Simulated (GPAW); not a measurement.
Records of electronic-structure calculations.

**MoS2 (2H monolayer): G0W0 with GPAW, start to end**

The cell holds 3 atoms: 1 Mo and 2 S. Its edges and angles: a = 3.183 Å, b = 3.183 Å, c = 14.400 Å, α = 90.0°, β = 90.0°, γ = 120.0°. Vacuum lies along c.

```
method               : DFT, PBE, plane waves, PAW (and 1 further level or step)
program              : GPAW 26.7.0
settings of one run  : cutoff 550 eV, GPAW PAW setups 1.2.1 data release, 9×9×1 k-mesh
cost                 : 5 runs, 3.3 min in all on 16 MPI ranks of Arm Neoverse V2, shared host (the runs of this entry)
notes                : Values taken over the cell’s volume include its vacuum. The start is a generated structure, not a measured one. Limits: no spin-orbit coupling. Bands and cutoff are finite, so the gap is not at the basis limit. The miss can reach some tenths of an eV and take either sign; the mesh is an error of its own.
PBE gap              : 1.65 eV, indirect (only 11 meV under the direct gap)
G0W0 gap on the mesh : 2.59 eV
GW settings          : 12×12×1 mesh, 133 bands, screening to 60 eV, full frequency, Hilbert transform
known limits         : not at the basis limit; no spin-orbit coupling
```

G0W0 moves the gap on the mesh from 1.65 eV to 2.59 eV (+0.94 eV), with Z of 0.73 and 0.73 at the edges. Only 2 of the mesh's irreducible points were corrected, so a valley elsewhere could overtake.

[Paths, hosts, dates, memory and timing lines, banners, echoed tables and standing remarks are left out of the program output.]

[Logs are printed without paths, hosts, clocks, repeated set-up lines and the standing remarks that a program may print on its own settings, such as how far it seeks lower states.]

[Runs of the session that timed out or met a known fault of the program may be left out.]

[Hosts, paths, dates, database ids (printed as entryN), source tags and the programs' standing remarks are cut or masked in the printed files.]
